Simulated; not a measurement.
# P (aligned bilayer): band gap by G0W0 on PBE, part 2 of 2

How far does one-shot GW move the PBE gap of P (aligned bilayer)?

PBE, then G0W0 on it, plane waves, PAW. Known limits of the many-body steps: not at the basis limit; coarse mesh for a sheet.

So far. Step 3 (Bands along the symmetry lines): The gap is indirect, with the least direct gap 0.29 eV higher.

## Step 4: G0W0 on the 6×6×1 mesh

Now the one-shot GW correction: screening in the RPA, then the self-energy of the levels asked for. This step takes PAW set soft_1 files.

This step: G0W0 on PBE, plane waves, PAW; PAW set soft_1.

input.yaml reads:

```yaml
crystal:
  lattice:
    - [3.27, 0.0, 0.0]
    - [-1.635, 2.8319030704, 0.0]
    - [0.0, 0.0, 36.0]
  atoms:
    - { symbol: P, position: [0.3333333333, 0.6666666667, 0.4456381787] }
    - { symbol: P, position: [0.6666666667, 0.3333333333, 0.4111397923] }
    - { symbol: P, position: [0.6666666667, 0.3333333333, 0.5888602077] }
    - { symbol: P, position: [0.3333333333, 0.6666666667, 0.5543618213] }
  periodic: [true, true, false]
kpoints:
  mp_grid: { grid: [6, 6, 1] }
hamiltonian:
  xc: pbe
  pseudopotentials: { kind: paw, paw: { folder: soft_1 } }
scf:
  occupations: { method: fixed }
  convergence: { dr2_threshold: 1.0e-10 }
gw:
  n_empty_bands: 308
  ecut_chi: 72.0
  qp_bands: [v2, c2]
  qp_kpoints: band_edges
  screening: { model: contour_deformation }
```

Launch:

```bash
$ dft run input.yaml --threads 32 --pin off --max-ram 82944MiB --backend cuda --events-out ev --progress --plain --runs-dir out --devices 1 --max-vram 78GiB
```

Numbers of over 12 decimals in the logs are rounded to 6 here.

Log:

```text
GPUs: using 1 of 1 available (devices: 1).
[...]
GPU FFT provider: cuFFT
GPU libraries: cuBLAS 13.8.1, cuFFT 12.4.0, cuSOLVER 12.3.2
[...]
Crystal: 4 atoms, lattice volume = 333.372 Å³
Basis set: ecut = 420 eV, 6625 PW (Γ)
Bands: 14, of which v1, the nominal top of the filled ones, is band 10 counted from 1 (9 counted from 0)
Symmetry: 12 space group operations
[...]
k-points: 7 of 36 (time reversal used)
[...]
GPU buffer pool allocated for 139968 grid points (all kernels)
[...]
SCF iter   1: F=—  HF=-3022.769536 eV  |F-HF|=—  |Δ(HF+E_count)|=         —  Δρ=1.87e-2  dr2=8.79e-1  ethr=3.10e-3  ⟨swp⟩=8.0  Hψ=763  notcnv=0  defer=12
[...]
SCF iter  12: F=-3022.561967 eV  HF=-3022.561967 eV  |F-HF|=4.09e-12  |Δ(HF+E_count)|=  6.68e-11  Δρ=4.69e-8  dr2=7.72e-12  ethr=1.00e-12  ⟨swp⟩=12.3  Hψ=800  notcnv=0
SCF 1 converged in 12 iterations: F = -3022.561967 eV  dr2 = 7.72e-12
[...]
NSCF: frozen V_eff on 7 k-points
the band table was solved once the SCF had ended and its energy, with any forces and stress, was formed, with the checks that follow a solve (954 applications of the Hamiltonian). They found nothing against the state; the energy, forces and stress were not computed again (output.eigenvalues in the input reference)
[...]
G₀W₀ screening: q 1/7
[... further progress lines ...]
SCF converged after 12 iterations
Free energy (F): -3022.561967 eV
[...]
Internal energy: -3022.561967 eV  (E = F + TS)
E sigma→0 (E₀):  -3022.561967 eV
Fermi energy:    -5.861246 eV
[...]
--- Band table (eV; the first three rows and the last of 7) ---
  k-point 0: bands = [... 6 lower, -6.2757, -6.2651, -6.2651, -6.1069, -2.3562, -2.2840, -2.2573, -2.2573]
  k-point 1: bands = [... 6 lower, -7.0690, -7.0572, -6.7749, -5.9160, -3.2746, -3.1871, -1.3067, -1.2526]
  k-point 2: bands = [... 6 lower, -8.0721, -8.0594, -6.6803, -6.2149, -4.3805, -4.0896, -2.2823, -1.8053]
  k-point 6: bands = [... 6 lower, -8.1637, -7.9393, -7.8675, -7.6749, -4.1816, -3.8726, -1.0363, -0.9582]
--- G₀W₀: contour deformation, 6 samples at zero and on the imaginary axis and 1 off it, 36 q-points, 308 empty bands' worth ---
  eigenvalues of the whole cell's RPA ε∞ on this k-mesh (on a slab, of 1 + 4πα/V) = 1.2015, 4.1091, 4.1091; static W/v taken at q = 0 is 0.421631
  gw.qp_kpoints: band_edges: 6 of 7 stored k-points solved, in 1 pass; an edge of the gap read off the rows below is read off those points alone
    valence top: of the k-points left out ik 5 came nearest to being solved in a further pass, in band 9 (counted from 1, as in the quasiparticle table): it holds the edge there only if its correction is more favourable than any solved in that band by at least 1.114 eV; those differ by 0.335 eV
    conduction bottom: of the k-points left out ik 5 came nearest to being solved in a further pass, in band 11 (counted from 1, as in the quasiparticle table): it holds the edge there only if its correction is more favourable than any solved in that band by at least 0.999 eV; those differ by 0.317 eV
    ik  band        ε_KS         Σx   Σc(E_QP)       V_xc       Z   E_QP_lin       E_QP  E_QP is
     0     9     -6.2651   -16.7221     1.3465   -15.1093  0.7459    -6.5327    -6.5315  root
     0    10     -6.1069   -14.4061     1.6666   -12.1959  0.7288    -6.6581    -6.6505  root
     0    11     -2.3562    -9.7557    -4.3305   -14.9182  0.7438    -1.5120    -1.5242  root
     0    12     -2.2840    -9.7512    -4.3872   -14.9950  0.7416    -1.4155    -1.4275  root
     1     9     -6.7749   -14.0777     1.9281   -11.5487  0.7154    -7.3948    -7.3757  root
     1    10     -5.9160   -14.7044     1.5540   -12.6411  0.7314    -6.4311    -6.4253  root
     1    11     -3.2746    -8.7352    -3.8798   -13.3196  0.7417    -2.5596    -2.5701  root
     1    12     -3.1871    -8.6823    -3.9362   -13.3380  0.7399    -2.4578    -2.4677  root
     2     9     -6.6803   -15.3723     1.8351   -13.0311  0.7185    -7.1954    -7.1864  root
     2    10     -6.2149   -15.6593     1.5267   -13.7074  0.7273    -6.6441    -6.6401  root
     2    11     -4.3805    -7.9691    -3.4577   -11.9923  0.7570    -3.8092    -3.8150  root
     2    12     -4.0896    -8.2024    -3.5592   -12.3702  0.7528    -3.4734    -3.4811  root
     3     9     -7.7087   -15.1942     2.0775   -12.6252  0.7078    -8.2119    -8.2001  root
     3    10     -7.3802   -15.3374     1.8833   -13.0020  0.7134    -7.8379    -7.8323  root
     3    11     -4.2227    -7.8935    -3.6876   -12.2012  0.7570    -3.5948    -3.6025  root
     3    12     -4.1072    -7.8931    -3.7446   -12.2768  0.7557    -3.4596    -3.4682  root
     4     9     -6.4983   -14.8699     1.7872   -12.5405  0.7222    -7.0497    -7.0404  root
     4    10     -5.8612   -15.4812     1.5152   -13.5118  0.7309    -6.3197    -6.3154  root
     4    11     -2.8391    -8.1207    -3.7061   -12.4085  0.7477    -2.2483    -2.2575  root
     4    12     -2.4621    -8.2560    -3.8996   -12.7953  0.7393    -1.8069    -1.8225  root
     6     9     -7.8675   -16.2474     2.3274   -13.4620  0.6935    -8.3326    -8.3254  root
     6    10     -7.6749   -16.2795     2.1793   -13.6685  0.7066    -8.1140    -8.1065  root
     6    11     -4.1816    -7.0484    -3.3840   -10.9473  0.7531    -3.6619    -3.6667  root
     6    12     -3.8726    -7.3184    -3.5128   -11.3988  0.7475    -3.2982    -3.3050  root
```

Run time: 6.6 s. Hardware: 1 × NVIDIA GB200 (shared by 2 runs) with 32 threads of Arm Neoverse V2, shared host; peak memory 1.6 GiB.

This step gave:

```yaml
bands_summed: 318
plane_waves_in_the_screening_matrix: 445
q_points_in_the_mesh: 36
g0w0_gap_on_the_mesh: 2.500 eV
k_of_the_valence_top: 0.1667, 0.1667, 0
k_of_the_conduction_bottom: 0, 0.3333, 0
starting_gap_on_the_mesh: 1.481 eV
z_at_the_valence_top: 0.7309
z_at_the_conduction_bottom: 0.7570
least_direct_g0w0_gap_on_the_computed_points: 2.825 eV
```

The gap on the mesh goes from 1.48 eV to 2.50 eV, a correction of +1.02 eV. Between the two edge states, bare exchange in place of the xc potential would open the gap by 5.99 eV, and correlation takes back 4.97 eV. The start differs from the 1.44 eV found before because this mesh misses an edge.

Limits: finite bands, cutoff and mesh; coarse mesh for a sheet. v1 is the top filled band, c1 the lowest empty one. The levels before and after the correction (eV, zero at the valence-band top of each column):

```
           conduction bottom  valence top
Kohn-Sham               1.48         0.00
     G0W0               2.50         0.00
```

```csv
,level,occupation,energy (eV)
Kohn-Sham,(0 0.333 0) v2,2,-0.819
Kohn-Sham,(0 0.333 0) v1,2,-0.354
Kohn-Sham,(0 0.333 0) c1,0,1.481
Kohn-Sham,(0 0.333 0) c2,0,1.772
Kohn-Sham,(0.167 0.167 0) v2,2,-0.637
Kohn-Sham,(0.167 0.167 0) v1,2,0.000
Kohn-Sham,(0.167 0.167 0) c1,0,3.022
Kohn-Sham,(0.167 0.167 0) c2,0,3.399
G0W0,(0 0.333 0) v2,2,-0.871
G0W0,(0 0.333 0) v1,2,-0.325
G0W0,(0 0.333 0) c1,0,2.500
G0W0,(0 0.333 0) c2,0,2.834
G0W0,(0.167 0.167 0) v2,2,-0.725
G0W0,(0.167 0.167 0) v1,2,0.000
G0W0,(0.167 0.167 0) c1,0,4.058
G0W0,(0.167 0.167 0) c2,0,4.493
```

How the two edges are built up, in eV (the quasiparticle level is the starting level plus Σx plus Σc less Vxc):

```csv
run,edge,start,Σx,Σc,Vxc,Z,QP
G0W0,valence top,-5.86,-15.48,1.52,-13.51,0.73,-6.32
G0W0,conduction bottom,-4.38,-7.97,-3.46,-11.99,0.76,-3.81
```

The mesh misses an edge: the PBE gap is 1.48 eV on it and 1.44 eV over path and its own mesh together. Taking the shift of +1.02 eV as rigid gives 2.46 eV for the zone.

## Step 5: What came out

```yaml
pbe_gap: 1.44 eV, indirect
g0w0_gap_on_the_mesh: 2.50 eV, from k = (0.167, 0.167, 0.000) to k = (0.000, 0.333, 0.000)
g0w0_gap_over_the_zone_rigid_shift: 2.46 eV
gw_settings: 6×6×1 mesh, 308 empty bands, screening to 72 eV, PAW set soft_1 files
known_limits: not at the basis limit; coarse mesh for a sheet
```

What this shows: G0W0 changes the gap by +1.02 eV, from 1.48 eV to 2.50 eV on the mesh: the valence edge shifts by −0.45 eV and the conduction edge by +0.57 eV on the run's own scale; in a sheet such absolute shifts are far from their band limit. Z is 0.73 and 0.76 at the edges, as usual for well-defined quasiparticles. The GW step took 6.6 s, about 3.5 times the 1.9 s of the PBE step. Bands and cutoff are finite, so the gap is not at the basis limit. The miss can reach some tenths of an eV and take either sign; the mesh is an error of its own. The mesh in the plane is coarse for a sheet; gap and any exciton binding can still move on denser ones.

[Paths, hosts, dates, memory and timing lines, banners, echoed tables and standing remarks are left out of the program output.]

[Logs are printed without paths, hosts, clocks, repeated set-up lines and the standing remarks that a program may print on its own settings, such as how far it seeks lower states.]

[Runs of the session that timed out or met a known fault of the program may be left out.]

[Cells called generated may have been cut or substituted from an entry of the Crystallography Open Database or the Materials Project.]

[Hosts, paths, dates, database ids (printed as entryN), source tags and the programs' standing remarks are cut or masked in the printed files.]
